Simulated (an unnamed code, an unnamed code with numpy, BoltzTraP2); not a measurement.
# LaAgS2 (invented, alpha-NaFeO2 type): polar coupling, polarons and model mobilities

Aim: how strongly do carriers in LaAgS2 (invented, alpha-NaFeO2 type) couple to the lattice, and what mobility can be expected? The cell was relaxed beforehand at this level; its volume lies 15.8 % under that of the starting entry.

Program: the unnamed code. Level of theory: DFT LDA, scalar-relativistic, plane waves, PAW. Results are calculated unless marked as measured.

Most raw output is cut from this account.

## (1) The structure

The structure is trigonal, space group R-3m (No. 166). Conventional cell: a = 4.198 Å, b = 4.198 Å, c = 16.658 Å, α = 90.00°, β = 90.00°, γ = 120.00°. Nearest to Ag lie 6 S at 2.76 Å. Nearest to La lie 6 S at 2.83 Å. Nearest to S lie 3 Ag at 2.76 Å and 3 La at 2.83 Å. Farther neighbours and most contacts between anions are not listed.

## (2) Tight relaxation

The runs that follow take small differences, which need a base closer to rest than an ordinary relaxation gives.

input.yaml

```yaml
crystal:
  lattice:
    - [2.0987908339, 1.2117373162, 5.552648683]
    - [-2.0987908339, 1.2117373162, 5.552648683]
    - [0.0, -2.4234750426, 5.5526485935]
  atoms:
    - { symbol: Ag, position: [1.0, 0.0, 0.0] }
    - { symbol: La, position: [0.5, 0.5, 0.5] }
    - { symbol: S, position: [0.2546182379, 0.2546182379, 0.2546182379] }
    - { symbol: S, position: [0.7453817621, 0.7453817621, 0.7453817621] }
kpoints:
  mp_grid: { grid: [9, 9, 9] }
hamiltonian:
  xc: lda
scf:
  occupations: { method: fixed }
output:
  forces: true
  stress: true
  eigenvalues: true
relax:
  adjacent_minimum: "off"
  f_tol: 0.001
  max_steps: 60
  cell: { stress_tol: 0.01 }
```

Launch:

```sh
$ dft run input.yaml --threads 2 --pin off --max-ram 5120MiB --backend cpu --events-out ev --progress --plain --runs-dir out
```

It took 15 s on 2 threads of Intel Xeon at 2.60GHz (Ice Lake), shared host; peak memory 0.52 GiB; 30 s of CPU time.

Little changed from the start: no atom moved by 0.005 Å and no cell edge by 0.1 %.

Numbers from this step:

- free energy: -15278.7053 eV
- pressure: -0.001166 GPa
- energy per atom: -3819.6763 eV
- volume per atom: 21.17 Å³
- VBM k: 0.1111, 0.4444, -0.3333
- CBM k: 0.1111, 0.3333, 0.3333
- gap on the ground-state mesh: 1.924 eV
- direct gap on the ground-state mesh: 1.984 eV

## (3) Effective masses

Central differences along 13 directions give the curvature at each extremum. Two step lengths are used, which the caption names.

input.yaml

```yaml
crystal:
  lattice:
    - [2.0988074848, 1.2117469297, 5.5497655187]
    - [-2.0988074848, 1.2117469297, 5.5497655187]
    - [0.0, -2.4234942693, 5.5497654291]
  atoms:
    - { symbol: Ag, position: [1.0, 0.0, 0.0] }
    - { symbol: La, position: [0.5, 0.5, 0.5] }
    - { symbol: S, position: [0.2546520149, 0.2546520149, 0.2546520149] }
    - { symbol: S, position: [0.7453479851, 0.7453479851, 0.7453479851] }
kpoints:
  mp_grid: { grid: [9, 9, 9] }
hamiltonian:
  xc: lda
scf:
  occupations: { method: gaussian, width: 0.01 }
  n_extra_bands: 10
output:
  eigenvalues: true
  eigenstates:
    kpoints:
      - [0.052825514, 0.302349188, 0.302349188]
      - [0.055497799, 0.299676903, 0.302349188]
      - [0.054368358, 0.303892032, 0.299263499]
      - [0.059891695, 0.309415369, 0.309415369]
      - [0.05580606, 0.301550553, 0.300167276]
      - [0.053624149, 0.299368642, 0.304531099]
      - [0.059711649, 0.305456142, 0.307345732]
      - [0.04971856, 0.295463053, 0.297352644]
      [... 257 more points cut here ...]
checkpoint:
  read: start.run
  write: ck
  compress: false
  write_wavefunctions: false
  write_every: 100000
```

The job ended after 9 s (2 threads; peak memory 0.64 GiB; 18 s of CPU time).

This step gave:

* gap: 1.853 eV
* least direct gap at the extrema: 1.926 eV

Principal masses from central differences at 0.008 and 0.03 1/Å; none where several bands meet, where no mass tensor could be fitted or where the gap at the point is too small for a parabola. Band extrema:

```
      band               point      k1      k2       k3  valleys in the zone  degeneracy  E - E_VBM (eV)  direct gap there (eV)  m1 (m_e)  m2 (m_e)  m3 (m_e)  DOS mass of one valley (m_e)  conductivity mass (m_e)  non-parabolicity (1/eV)
conduction      (0.05,0.3,0.3)  0.0528  0.3023   0.3023                    6           1           1.853                  1.944     0.343     0.846      1.24                         0.711                    0.612                        -
conduction    (0.22,0.22,0.44)  0.2162  0.2162    0.435                    6           1            2.05                  3.125     0.437     0.452      1.02                         0.586                    0.547                        -
conduction                   T    -0.5    -0.5     -0.5                    1           1            2.18                  2.367     0.509     0.509     0.699                         0.566                     0.56                        -
   valence  (-0.76,-0.5,-0.24)  0.2427    -0.5  -0.2427                    6           1               0                   2.22     0.224       0.9      1.37                         0.651                    0.476                        -
   valence    (0.02,0.28,0.28)  0.0154  0.2805   0.2805                    6           1         -0.0678                  1.926     0.284      1.39      1.52                         0.842                    0.612                        -
```

The refined gap is 1.853 eV, 71 meV under the value on the ground-state mesh, which misses an extremum. Spin–orbit coupling is left out, and with these heavy atoms it can move the edges and change the masses.

## (4) Deformation potentials

Levels of different cells share no zero. Differences between bands need none; single edges are taken against a deep semicore band.

This step: DFT LDA, scalar-relativistic, plane waves, PAW (unnamed code with numpy post-processing).

This step gave:

* modulus for uniform scaling (Voigt): 83.6 GPa
* conduction volume potential: -1.872 eV, from the deepest semicore band
* valence volume potential: -4.502 eV, from the deepest semicore band
* longitudinal constants: 133.9, 133.9, 71.3 GPa, along x, y and z of the run's Cartesian frame, ions relaxed
* effective acoustic potentials: 2.17, 4.95 eV, electrons and holes, as the scattering model takes them: the volume part, with a shear part where a uniaxial potential or b and d were obtained; below cubic symmetry the r.m.s. over the strain directions that were run, each counted once
* bulk modulus: 69.6 GPa
* volume deformation potential of the gap: 2.629 eV, dE_gap/dlnV
* pressure coefficient of the gap: -41.8 meV/GPa

Central differences at +-0.005; hydro per unit volume strain; mean over a degenerate set; potential at the nuclei: smooth potential under a Gaussian of 0.2 Å, mean over atoms; neither reference gives absolute potentials. Deformation, by row:

```
strain        band               point  kx (Å⁻¹)  ky (Å⁻¹)  kz (Å⁻¹)  dE/d(strain), from the electrostatic potential at the nuclei (eV)  the same from the deepest semicore band (eV)  lowest branch less the mean (eV)  highest branch less the mean (eV)
 hydro  conduction      (0.05,0.3,0.3)     0.373     0.216    -0.248                                                                  -                                        -1.872                                 -                                  -
 hydro  conduction    (0.22,0.22,0.44)         0     0.378    -0.327                                                                  -                                        -3.659                                 -                                  -
 hydro  conduction                   T         0         0    -0.566                                                                  -                                        -0.837                                 -                                  -
 hydro     valence  (-0.76,-0.5,-0.24)     0.385     0.667    -0.566                                                                  -                                        -4.502                                 -                                  -
    xx  conduction      (0.05,0.3,0.3)     0.373     0.216    -0.248                                                                  -                                        -1.101                                 -                                  -
    xx  conduction      (0.05,0.3,0.3)         0    -0.431    -0.248                                                                  -                                        -2.288                                 -                                  -
    xx  conduction    (0.22,0.22,0.44)         0     0.378    -0.327                                                                  -                                        -3.831                                 -                                  -
    xx  conduction    (0.22,0.22,0.44)     0.328    -0.189    -0.327                                                                  -                                        -4.545                                 -                                  -
    xx  conduction                   T         0         0    -0.566                                                                  -                                        -0.637                                 -                                  -
    xx     valence  (-0.76,-0.5,-0.24)     0.385     0.667    -0.566                                                                  -                                        -4.898                                 -                                  -
    xx     valence  (-0.76,-0.5,-0.24)      0.77         0    -0.566                                                                  -                                        -2.003                                 -                                  -
    zz  conduction      (0.05,0.3,0.3)     0.373     0.216    -0.248                                                                  -                                        -2.621                                 -                                  -
    zz  conduction    (0.22,0.22,0.44)         0     0.378    -0.327                                                                  -                                        -2.363                                 -                                  -
    zz  conduction                   T         0         0    -0.566                                                                  -                                        -1.221                                 -                                  -
    zz     valence  (-0.76,-0.5,-0.24)     0.385     0.667    -0.566                                                                  -                                        -5.633                                 -                                  -
```

One per cent more volume, by uniform scaling, moves the gap of 1.85 eV by +26 meV.

## (5) Zone-centre phonons and dielectric response

The response to fields and displacements at Γ gives ε∞, the Born charges and the optical modes.

This step: DFT LDA, scalar-relativistic, plane waves, PAW (unnamed code).

input.yaml, the sections that differ from step 3:

```yaml
scf:
  occupations: { method: fixed }
output:
  eigenvalues: true
phonons:
  method: dfpt
  dielectric: true
  rigid_motions: translations
# crystal, kpoints, hamiltonian: as in step 3
# checkpoint: removed
```

Run time: 4.9 min. Hardware: 2 threads; peak memory 2.3 GiB.

This step gave:

```yaml
vbm_k: 0.3333, -0.4444, -0.1111
point_group: -3m
```

ε∞:

```
9.69 0.00 0.00
0.00 9.69 0.00
0.00 0.00 8.17
```

ε₀ (ions relaxed, fixed cell):

```
42.46  0.00  0.00
 0.00 42.46  0.00
 0.00  0.00 32.08
```

Born charge (rows field, columns displacement) (e), principal values of the symmetric part by kind of site:

```
atom  atoms with these values    low  middle   high   mean
 Ag1                        1   0.93    1.69   1.69   1.43
 La2                        1   3.84    4.59   4.59   4.34
  S3                        2  -3.14   -3.14  -2.39  -2.89
```

In full for S3:

```
-3.14  0.00  0.00
 0.00 -3.14  0.00
 0.00  0.00 -2.39
```

Transverse modes. Infrared lines, with heights relative to the strongest:

```
position (cm⁻¹)  label  IR intensity ((D/A)^2/amu), degenerate modes summed, relative
             34     Eu                                                            5.1
             41    A2u                                                            2.9
            164    A2u                                                             28
            182     Eu                                                            100
            212     Eg                                                            0.0
            258    A1g                                                            0.0
```

No LO-TO term; unit eigenvectors of the mass-weighted matrix. The modes at Γ (shares of kinetic energy by element, %):

```
mode  frequency (cm⁻¹)  symmetry  Ag %  La %  S %
   1               0.0         -    35    45   21
   2               0.0         -    35    45   21
   3               0.0         -    35    45   21
   4              33.7        Eu    65    24   11
   5              33.7        Eu    65    24   11
   6              41.3       A2u    64    16   20
   7             164.5       A2u     1    39   59
   8             182.3        Eu     0    31   69
   9             182.3        Eu     0    31   69
  10             212.1        Eg     0     0  100
  11             212.1        Eg     0     0  100
  12             258.4       A1g     0     0  100
```

Displacements in mode 5 (33.7 cm⁻¹), the largest set to 1:
```
Ag1  1.00  0.00  0.00
La2 -0.54  0.00  0.00
S3  -0.52  0.00  0.00
S4  -0.52  0.00  0.00
```

Displacements in mode 6 (41.3 cm⁻¹), the largest set to 1:
```
Ag1  0.00  0.00  1.00
La2  0.00  0.00 -0.44
S3   0.00  0.00 -0.73
S4   0.00  0.00 -0.73
```

The ions raise the dielectric constant from 9.19 to 39, as means over the axes. At Γ itself the modes leave out the LO-TO term; with it the longitudinal polar modes lie above their transverse partners.

## (6) Polaron and mobility models

The masses and dielectric data now enter closed formulas: Feynman's polaron for polar coupling, and, with the potentials and the stiffness, relaxation times for acoustic, polar and impurity scattering.

This step: DFT LDA, scalar-relativistic, plane waves, PAW (unnamed code with numpy post-processing).

This step gave:

```yaml
electron_hydrogenic_level: 5.47 meV, effective-mass donor or acceptor, conductivity mass and static constant
electron_bohr_radius: 33.7 Å
hole_hydrogenic_level: 4.26 meV, effective-mass donor or acceptor, conductivity mass and static constant
hole_bohr_radius: 43.3 Å
froehlich_estimate_of_the_gap_shift: -86.7 meV, zero-point, weak-coupling estimate
wannier_exciton_binding: 43.2, 2.4 meV, with eps_inf and with eps_static
```

Parabolic valleys; elastic rates added, polar scattering with in-scattering (Rode's ladder). Electrons at 300 K, model:

```
n = N_ionised (cm^-3)  mobility (cm²/Vs)  |S| (uV/K)  conductivity (S/cm)  power factor (uW/cm K²)
              1.00e15               45.2        1178              0.00724                     0.01
              1.00e16               45.1         980               0.0723                   0.0694
              1.00e17                 45         782                0.721                     0.44
              1.00e18               44.1         585                 7.06                     2.42
              1.00e19               41.4         393                 66.4                     10.3
              1.00e20               38.9         213                  623                     28.2
```

[end of part 1 of 2]

[Launcher and loader lines and one remark on files are left out of these logs.]

[Logs are printed without paths, hosts, clocks, repeated set-up lines and the standing remarks that a program may print on its own settings, such as how far it seeks lower states.]

[Hosts, paths, dates, database ids (printed as entryN), source tags and the programs' standing remarks are cut or masked in the printed files.]
